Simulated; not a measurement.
# Thickness series of a ZrN/WSe2/HfN junction, part 2 of 3

Aim: the conductance of ZrN/WSe2/HfN junctions as the barrier thickens. The lower electrode is ZrN rock salt(111), the upper one HfN rock salt(111); the barrier is WSe2 2H layers (two layers in the relaxed core). In the first transport cell, after relaxation, the nearest pair of electrode and barrier is Zr–Se at 2.71 Å, along the normal, at the lower face and Hf–Se at 2.67 Å, along the normal, at the upper one. All share a net of side 3.253 Å, which strains the lower electrode by +0.0 %, the upper one by +1.6 % and the barrier by -1.4 %, against typed lattice constants near PBE's. The first steps treat the bulk electrodes alone.

PBE+D3(BJ) DFT, plane waves, PAW files (the session's first sound run).

So far. Step 4 (Relaxation): The largest force component on a free atom ends at 0.0069 eV/Å. The work functions of the outer faces are 5.47 and 5.33 eV.

## (5) Transmission over a wide range of energy

This step: PBE DFT, plane waves, PAW files; ballistic transmission by layer matching between semi-infinite leads.

System of this step: ZrN/WSe2/HfN. The cell holds 36 atoms: 8 Zr, 14 N, 4 Se, 2 W and 8 Hf. Its edges and angles: a = 3.253 Å, b = 3.253 Å, c = 65.041 Å, α = 90.0°, β = 90.0°, γ = 120.0°. Regions: left electrode, 15 atoms (8 Zr and 7 N); barrier, 6 atoms (4 Se and 2 W); right electrode, 15 atoms (8 Hf and 7 N). Vacuum lies along c.

The relaxed core is set between ideal electrode layers (this cell holds 6 atomic planes between the electrodes; where that differs from the relaxed slab, whole periods were copied in or cut out without a new relaxation), which the solver continues as semi-infinite leads. A wide energy window on a coarse mesh (12×12) shows where the Fermi level lies against the barrier's bands; the projected density of states shows how far the metals' states reach in.

input.yaml reads:

```yaml
crystal:
  lattice:
    - [3.253, 0.0, 0.0]
    - [-1.6265, 2.8171806385, 0.0]
    - [0.0, 0.0, 65.0411188461]
  atoms:
    - { symbol: Zr, position: [0.33333333, 0.66666667, 0.1076242249] }
    - { symbol: "N", position: [0.66666667, 0.33333333, 0.1277045358] }
    - { symbol: Zr, position: [0.0, 0.0, 0.1477848467] }
    - { symbol: "N", position: [0.33333333, 0.66666667, 0.1678651577] }
    - { symbol: Zr, position: [0.66666667, 0.33333333, 0.1879454686] }
    - { symbol: "N", position: [0.0, 0.0, 0.2080257795] }
    - { symbol: Zr, position: [0.33333333, 0.66666667, 0.2281060904] }
    - { symbol: "N", position: [0.66666667, 0.33333333, 0.2481864014] }
    - { symbol: Zr, position: [0.0, 0.0, 0.2682667123] }
    - { symbol: "N", position: [0.33333333, 0.66666667, 0.2883470232] }
    - { symbol: Zr, position: [0.66666667, 0.33333333, 0.3084273342] }
    - { symbol: "N", position: [0.0, 0.0, 0.3285076451] }
    - { symbol: Zr, position: [0.33333333, 0.66666667, 0.348587956] }
    - { symbol: "N", position: [0.66666667, 0.33333333, 0.368668267] }
    - { symbol: Zr, position: [0.0, 0.0, 0.3851184511] }
    - { symbol: Se, position: [0.0, 0.0, 0.4268245165] }
    - { symbol: W, position: [0.66666667, 0.33333333, 0.453252319] }
    - { symbol: Se, position: [0.0, 0.0, 0.4793276355] }
    - { symbol: Se, position: [0.66666667, 0.33333333, 0.5257292462] }
    - { symbol: W, position: [0.0, 0.0, 0.5518127172] }
    - { symbol: Se, position: [0.66666667, 0.33333333, 0.5782042375] }
    - { symbol: Hf, position: [0.66666667, 0.33333333, 0.6193063461] }
    - { symbol: "N", position: [0.0, 0.0, 0.6357459487] }
    - { symbol: Hf, position: [0.33333333, 0.66666667, 0.6554867046] }
    - { symbol: "N", position: [0.66666667, 0.33333333, 0.6752274604] }
    - { symbol: Hf, position: [0.0, 0.0, 0.6949682163] }
    - { symbol: "N", position: [0.33333333, 0.66666667, 0.7147089722] }
    - { symbol: Hf, position: [0.66666667, 0.33333333, 0.7344497281] }
    - { symbol: "N", position: [0.0, 0.0, 0.754190484] }
    - { symbol: Hf, position: [0.33333333, 0.66666667, 0.7739312399] }
    - { symbol: "N", position: [0.66666667, 0.33333333, 0.7936719957] }
    - { symbol: Hf, position: [0.0, 0.0, 0.8134127516] }
    - { symbol: "N", position: [0.33333333, 0.66666667, 0.8331535075] }
    - { symbol: Hf, position: [0.66666667, 0.33333333, 0.8528942634] }
    - { symbol: "N", position: [0.0, 0.0, 0.8726350193] }
    - { symbol: Hf, position: [0.33333333, 0.66666667, 0.8923757751] }
kpoints:
  mp_grid: { grid: [12, 12, 1] }
scf:
  occupations: { method: fermi_dirac, width: 0.1 }
  max_iter: 150
hamiltonian:
  xc: pbe
output:
  transmission:
    kmesh: [12, 12]
    e_range: [-3, 3]
    de: 0.1
    leads: [[6, 8], [28, 30]]
  dos: { projected: true, e_range: [-6, 5], de: 0.05 }
  write_potential: true
  write_density: true
  volumetric_format: npy
  elf: true
```

On the command line:

```sh
> dft run input.yaml --threads 4 --pin off --max-ram 10240MiB --backend cpu --events-out ev --progress --plain --runs-dir out
```

It took 6.1 min on 4 threads of Arm Neoverse V1, shared host; peak memory 5.7 GiB.

Numbers from this step:

| Item | Value |
| --- | --- |
| free energy | -207310.8614 eV |
| Fermi energy | 14.82 eV |
| level to which the leads are filled | 0 eV from the Fermi level |
| transmission at the Fermi level (a spin, zone mean) | 0.09857 |
| channels of the lower lead | 1.375 |
| channels of the upper lead | 1.292 |
| potential step in the lower lead | 25.8 meV |
| potential step in the upper lead | 47.6 meV |

One spin. The transmission, zone mean by energy, zero at the Fermi level:

```tsv
energy (eV)	transmission, zone mean
-3.00	2.5e-5
-2.70	1.4e-4
-2.40	0.0208
-2.10	0.0663
-1.90	0.0436
-1.60	0.0332
-1.50	0.0722
-1.30	8.4e-4
-1.00	3.6e-4
-0.70	0.00293
-0.40	0.0371
-0.10	0.0721
0.00	0.0986
0.10	0.102
0.40	0.0852
0.70	0.0862
1.00	0.298
1.10	0.410
1.30	0.408
1.50	0.553
1.60	0.484
1.90	0.425
2.10	0.467
2.40	0.450
2.70	0.545
3.00	0.625
```

One spin. Table of open channels, zone mean by energy, zero at the Fermi level:

```tsv
energy (eV)	lower lead	upper lead
-3.00	0.167	0.125
-2.80	0.125	0.194
-2.60	0.194	0.271
-2.40	0.271	0.312
-2.20	0.312	0.396
-2.00	0.396	0.438
-1.80	0.438	0.521
-1.60	0.521	0.729
-1.30	0.729	0.729
-1.10	0.729	0.812
-0.90	0.812	0.812
-0.70	1.02	1.10
-0.50	1.10	1.12
-0.30	1.20	1.33
-0.10	1.29	1.28
0.00	1.38	1.29
0.10	1.38	1.33
0.30	1.42	1.42
0.50	1.58	1.54
0.70	1.71	1.67
0.90	1.71	1.67
1.10	1.96	1.79
1.30	1.71	1.62
1.60	1.71	1.88
1.80	1.64	1.80
2.00	2.01	1.94
2.20	2.35	2.06
2.40	2.39	2.56
2.60	2.72	2.56
2.80	2.76	2.73
3.00	3.23	3.21
```

Transmission over k1 and k2. At 0.0000 eV from the Fermi level; zeros and values more than six decades under the largest are shown at that floor.

log10 of the mean of each cell; the least values stand at a floor. Values, 12 rows by 12 columns:
```
-2.5 -3.3 -3.1 -0.5 -0.5 -3.1 -3.3 -2.5 -0.3 -2.4 -2.4 -0.3
-2.7 -3.1 -3.0 -2.1 -0.3 -2.1 -3.0 -3.1 -2.7 -2.4 -6.3 -2.4
-1.6 -0.5 -2.1 -2.2 -0.5 -0.5 -2.2 -2.1 -0.5 -1.6 -2.4 -2.4
-2.7 -0.5 -0.3 -0.5 -2.0 -1.8 -2.0 -0.5 -0.3 -0.5 -2.7 -0.3
-2.5 -3.1 -2.1 -0.5 -1.8 -3.8 -3.8 -1.8 -0.5 -2.1 -3.1 -2.5
-5.0 -3.3 -3.0 -2.2 -2.0 -3.8 -5.9 -3.8 -2.0 -2.2 -3.0 -3.3
-2.5 -2.5 -3.1 -2.1 -0.5 -1.8 -3.8 -3.8 -1.8 -0.5 -2.1 -3.1
-2.7 -0.3 -2.7 -0.5 -0.3 -0.5 -2.0 -1.8 -2.0 -0.5 -0.3 -0.5
-1.6 -2.4 -2.4 -1.6 -0.5 -2.1 -2.2 -0.5 -0.5 -2.2 -2.1 -0.5
-2.7 -2.4 -6.3 -2.4 -2.7 -3.1 -3.0 -2.1 -0.3 -2.1 -3.0 -3.1
-2.5 -0.3 -2.4 -2.4 -0.3 -2.5 -3.3 -3.1 -0.5 -0.5 -3.1 -3.3
-5.0 -2.5 -2.7 -1.6 -2.7 -2.5 -5.0 -2.5 -2.7 -1.6 -2.7 -2.5
```
Columns: k1 (b1) from -0.5 to 0.417; rows upwards: k2 (b2) from -0.5 to 0.417.

Open channels of the lower lead over k1 and k2. At 0.0000 eV from the Fermi level.

Ten even steps from '0' (0.00) to '9' (3.00):
```
333663333333
333363333303
663366336633
366636366633
333669966333
333339993333
333366996633
333666363666
633663366336
330333336333
333333336633
333633333633
```
Columns: k1 (b1) from -0.5 to 0.417; rows upwards: k2 (b2) from -0.5 to 0.417.

Open channels of the upper lead over k1 and k2. At 0.0000 eV from the Fermi level.

Values, 12 rows by 12 columns:
```
1.00 1.00 1.00 2.00 2.00 1.00 1.00 1.00 1.00 1.00 1.00 1.00
1.00 1.00 1.00 1.00 2.00 1.00 1.00 1.00 1.00 1.00 0.00 1.00
2.00 2.00 1.00 1.00 2.00 2.00 1.00 1.00 2.00 2.00 1.00 1.00
1.00 2.00 2.00 2.00 1.00 1.00 1.00 2.00 2.00 2.00 1.00 1.00
1.00 1.00 1.00 2.00 1.00 2.00 2.00 1.00 2.00 1.00 1.00 1.00
1.00 1.00 1.00 1.00 1.00 2.00 3.00 2.00 1.00 1.00 1.00 1.00
1.00 1.00 1.00 1.00 2.00 1.00 2.00 2.00 1.00 2.00 1.00 1.00
1.00 1.00 1.00 2.00 2.00 2.00 1.00 1.00 1.00 2.00 2.00 2.00
2.00 1.00 1.00 2.00 2.00 1.00 1.00 2.00 2.00 1.00 1.00 2.00
1.00 1.00 0.00 1.00 1.00 1.00 1.00 1.00 2.00 1.00 1.00 1.00
1.00 1.00 1.00 1.00 1.00 1.00 1.00 1.00 2.00 2.00 1.00 1.00
1.00 1.00 1.00 2.00 1.00 1.00 1.00 1.00 1.00 2.00 1.00 1.00
```
Columns: k1 (b1) from -0.5 to 0.417; rows upwards: k2 (b2) from -0.5 to 0.417.

Projected DOS an atom over height of the atomic layer and energy from the Fermi level. Layers: Zr N Zr N Zr N Zr N Zr N Zr N Zr N Zr Se W Se Se W Se Hf N Hf N Hf N Hf N Hf N Hf N Hf N Hf; projections on atoms miss part of the total, and the computed bands can run out at the top of the range; a column is the mean of 3 neighbouring layers, the last of those left over.

Ten even steps from '0' (0.03 states/eV) to '9' (1.85 states/eV), each cell a mean:
```
636342233435
646343332424
524244432324
413236621213
312125521213
312123221112
212120021212
411120021113
311141030113
311120031103
201010010102
100013310002
000004400000
000003300000
000004400000
000004400000
021205500000
232414402121
565732214232
797963335344
675663479897
222343356473
```
Columns: height of the atomic layer (Å) from 8.31 to 56.8 (not evenly spaced); rows upwards: energy from the Fermi level (eV) from -6 to 3.4.

ELF in the ca plane at fractional y = 0.000, with atoms of Zr and N and Se and W and Hf within 0.2 Å of it. It is the smooth field of the valence electrons, not physical close to the nuclei.

Ten even steps from '0' (0.03) to '9' (0.86), each cell a mean:
```
88578422216857824985367422575369950001225746
58985111222687413788887322578899720135533575
13531111243222112456764222256765201577764222
11111431266321221111221133112211003788775433
11211331255211121223442122134432002688775323
26762111232354212678886222368888500356653343
78887312214888723897687422577689930013424777
96269522117725834983157422574159950001226615
```
Columns run along c (16.0 Å, from fractional 0.32 to 0.56 of the cell), rows up along a (3.3 Å). Atoms in or near the plane, at fractional coordinates: N at (0.33, 0.00), Zr at (0.39, 0.00), Se at (0.43, 0.00), Se at (0.48, 0.00), W at (0.55, 0.00).

Valence density in the ca plane at fractional y = 0.000, with atoms of Zr and N and Se and W and Hf within 0.2 Å of it. It is the smooth field of the valence electrons, not physical close to the nuclei.

Ten steps, logarithmic in the rise over the least value, from '0' (0 e/Å³) to '9' (32 e/Å³), each cell a mean:
```
10000124542100013555421247852111136873100000
10000112321100012344210123432111123432000000
11111111111111111111000011111111111110000011
11112210001221111100000000001122110000000012
11112111001121111110000000111122111100000011
11111111211111111222100012221111112221000001
10000123432100012455311135642111124652100000
20000124553100013555421259962101137984100000
```
Columns run along c (16.0 Å, from fractional 0.28 to 0.53 of the cell), rows up along a (3.3 Å). Atoms in or near the plane, at fractional coordinates: N at (0.33, 0.00), Zr at (0.39, 0.00), Se at (0.43, 0.00), Se at (0.48, 0.00).

Electrostatic potential energy in the ca plane at fractional y = 0.000, with atoms of Zr and N and Se and W and Hf within 0.2 Å of it. With pseudopotentials it is smooth inside the atoms' cores, unlike the true potential.

Values in eV, 5 rows by 16 columns, each cell a mean:
```
 19  19  19  19  19  18  16  15   8 -34 -12  14  13 -17   7  14
 19  19  19  19  19  17  10   8  13   3   9  11   6  12   8   8
 19  19  19  19  19  17   6   3  13  13  14   9   0  12   4   5
 19  19  19  19  19  18  12  10  12  -7   4  12   9   9  10  10
 19  19  19  19  19  19  16  15   7 -38 -17  14  13 -28   4  14
```
Columns run along c (16.0 Å, from fractional 0.00 to 0.25 of the cell; values clipped at the 3rd and 97th percentile), rows up along a (3.3 Å). Atoms in or near the plane, at fractional coordinates: Zr at (0.15, 0.00), N at (0.21, 0.00).

At the Fermi level the transmission is 0.099, as a zone mean for one spin on this coarse mesh. At the Fermi level the layers of this cell's barrier hold from 0.090 to 0.48 states an eV and atom: none is empty there, through tails of the electrodes' states or through bands of its own. In the worse lead the potential repeats within 48 meV, which the program flags as too much for a lead, so G carries that doubt.

## (6) Conductance on a fine mesh, 36 atoms

The conductance needs T(E) within ten thermal energies of the Fermi level, on steps under 1.5 kT, and a finer mesh (30×30), since the current can rest on few wavevectors.

Changes to input.yaml since step 5:

```diff
@@ -51,10 +51,5 @@
   transmission:
-    kmesh: [12, 12]
-    e_range: [-3, 3]
-    de: 0.1
+    kmesh: [30, 30]
+    e_range: [-0.26, 0.27]
+    de: 0.0375
     leads: [[6, 8], [28, 30]]
-  dos: { projected: true, e_range: [-6, 5], de: 0.05 }
-  write_potential: true
-  write_density: true
-  volumetric_format: npy
-  elf: true
```

Wall time 6.1 min (4 threads); peak memory 4.8 GiB; 23 min of CPU time.

Numbers from this step:

```
transmission at the Fermi level (a spin, zone mean) : 0.1008
channels of the lower lead                          : 1.373
channels of the upper lead                          : 1.373
ballistic conductance of the lower lead             : 1.16e15 S/m²
ballistic conductance of the upper lead             : 1.15e15 S/m²
junction conductance                                : 8.50e13 S/m²
error estimates by source, in the log's order       : 0.7, 0, 7.4, 49.8, 0.3 %
resistance-area product beyond the leads            : 0.01089 Ω um²
```

One spin. Table of transmission, zone mean by energy, zero at the Fermi level:

```tsv
energy (eV)	transmission, zone mean
-0.260	0.0460
-0.223	0.0529
-0.185	0.0635
-0.147	0.0744
-0.110	0.0845
-0.072	0.0935
-0.035	0.100
0.003	0.101
0.040	0.102
0.077	0.0971
0.115	0.0934
0.152	0.0938
0.190	0.0840
0.228	0.0806
0.265	0.0817
```

One spin. Open channels, zone mean against energy, zero at the Fermi level:

```tsv
energy (eV)	lower lead	upper lead
-0.260	1.23	1.25
-0.223	1.27	1.27
-0.185	1.27	1.26
-0.147	1.27	1.29
-0.110	1.27	1.31
-0.072	1.31	1.33
-0.035	1.35	1.35
0.003	1.37	1.37
0.040	1.39	1.38
0.077	1.41	1.38
0.115	1.45	1.39
0.152	1.45	1.41
0.190	1.45	1.41
0.228	1.49	1.43
0.265	1.5	1.47
```

Transmission over k1 and k2. At 0.0025 eV from the Fermi level; zeros and values more than six decades under the largest are shown at that floor.

log10 of the mean of each cell. Values, 12 rows by 16 columns:
```
-3.1 -3.3 -3.1 -1.7 -0.6 -0.7 -2.6 -3.2 -3.5 -1.8 -0.7 -1.1 -2.0 -2.0 -0.8 -0.8
-2.7 -3.1 -3.1 -2.6 -0.5 -0.3 -0.7 -2.8 -3.2 -3.0 -1.5 -1.2 -1.6 -2.2 -1.2 -1.3
-1.5 -1.0 -1.2 -2.0 -1.4 -0.4 -0.3 -1.4 -2.4 -1.8 -1.0 -1.0 -1.8 -2.1 -1.6 -2.3
-1.5 -0.4 -0.3 -0.5 -1.0 -1.2 -0.6 -1.1 -1.9 -0.7 -0.3 -0.3 -0.8 -2.1 -0.8 -1.1
-2.7 -2.5 -0.8 -0.4 -0.4 -1.0 -2.7 -3.2 -2.0 -0.7 -0.3 -0.5 -1.2 -2.8 -1.5 -0.9
-3.5 -3.3 -2.9 -2.0 -1.4 -1.5 -2.8 -5.1 -4.7 -2.6 -1.3 -1.6 -2.3 -2.9 -3.2 -3.5
-2.3 -2.2 -3.1 -2.7 -1.4 -0.8 -0.9 -2.6 -3.9 -3.8 -2.0 -0.8 -0.9 -1.4 -2.9 -3.2
-1.6 -0.6 -1.6 -1.9 -0.5 -0.3 -0.3 -1.1 -1.9 -2.0 -1.7 -0.7 -0.3 -0.3 -0.6 -1.7
-2.0 -1.2 -1.3 -1.9 -0.7 -0.4 -0.6 -1.6 -1.9 -0.5 -0.5 -1.3 -1.3 -0.6 -0.4 -0.7
-2.3 -2.4 -2.2 -2.5 -2.1 -1.8 -2.5 -2.8 -2.6 -0.9 -0.3 -0.5 -1.7 -2.7 -2.4 -1.8
-1.6 -0.6 -1.2 -2.1 -1.1 -0.8 -1.2 -3.2 -3.2 -2.7 -0.6 -0.3 -0.9 -3.0 -3.2 -3.1
-2.4 -1.0 -1.6 -2.3 -1.9 -1.2 -1.2 -3.4 -3.7 -2.8 -2.1 -1.0 -1.2 -2.8 -2.7 -3.4
```
Columns: k1 (b1) from -0.5 to 0.467; rows upwards: k2 (b2) from -0.5 to 0.467.

G = 8.5e13 S/m² (1/G = 0.0118 Ω µm²). The largest error estimate is 50 %, from the leads' potential steps. In the worse lead the potential repeats within 48 meV, which the program flags as too much for a lead, so G carries that doubt. By hand, Landauer's formula with T at one energy: G = (e²/h) ΣT / A = 3.874e-5 S × 0.202 / 9.164 Å² = 8.5e13 S/m², with T summed over both spins. The printed value averages T over the Fermi window and is 1.00 times this.

(Continued in part 3 of 3.)

[Logs are printed without paths, hosts, clocks, repeated set-up lines and the standing remarks that a program may print on its own settings, such as how far it seeks lower states.]

[Hosts, paths, dates, database ids (printed as entryN), source tags and the programs' standing remarks are cut or masked in the printed files.]
